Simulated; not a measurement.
```
! title: 2H-MoTe2 bilayer (2H stacking) in a perpendicular field
! method: plane-wave DFT, PBEsol-D3(BJ), built-in PAW (and 1 further level or step)
! program: unnamed code
! settings of one run: cutoff 420 eV, 18×18×1 k-mesh, smearing width 0.05 eV, 2 layers, stack 2H-MoTe2 bilayer (2H stacking)
! cost: 9 runs, 5.8 min in all on 4 threads of Arm Neoverse V2, shared host (the runs of this entry)
! notes: The program’s warnings: xc potential rough in thin density. Semilocal functionals give gaps that are too small, and excitons are not included. Spin-orbit coupling is left out, which matters for the bands of elements this heavy.
! gap without field: 0.641 eV
! ionisation energy, upper face: 4.58 eV
! electron affinity, upper face: 3.94 eV
! equivalent conductor thickness, atoms held: 12.6 Å
CELL_PARAMETERS angstrom
3.43977 0.00000 0.00000
-1.71989 2.97893 0.00000
0.00000 0.00000 28.29532
ATOMIC_POSITIONS crystal
Te 0.33333 0.66667 0.31807
Mo 0.00000 0.00000 0.38218
Te 0.33333 0.66667 0.44642
Te 0.00000 0.00000 0.55358
Mo 0.33333 0.66667 0.61782
Te 0.00000 0.00000 0.68193
```

[Logs are printed without paths, hosts, clocks, repeated set-up lines and the standing remarks that a program may print on its own settings, such as how far it seeks lower states.]

[Hosts, paths, dates, database ids (printed as entryN), source tags and the programs' standing remarks are cut or masked in the printed files.]

[Maps of the electrostatic potential energy from the program leave out the sawtooth potential of an applied field or a dipole correction, so their vacuum need not be flat; planar profiles and work functions include it.]
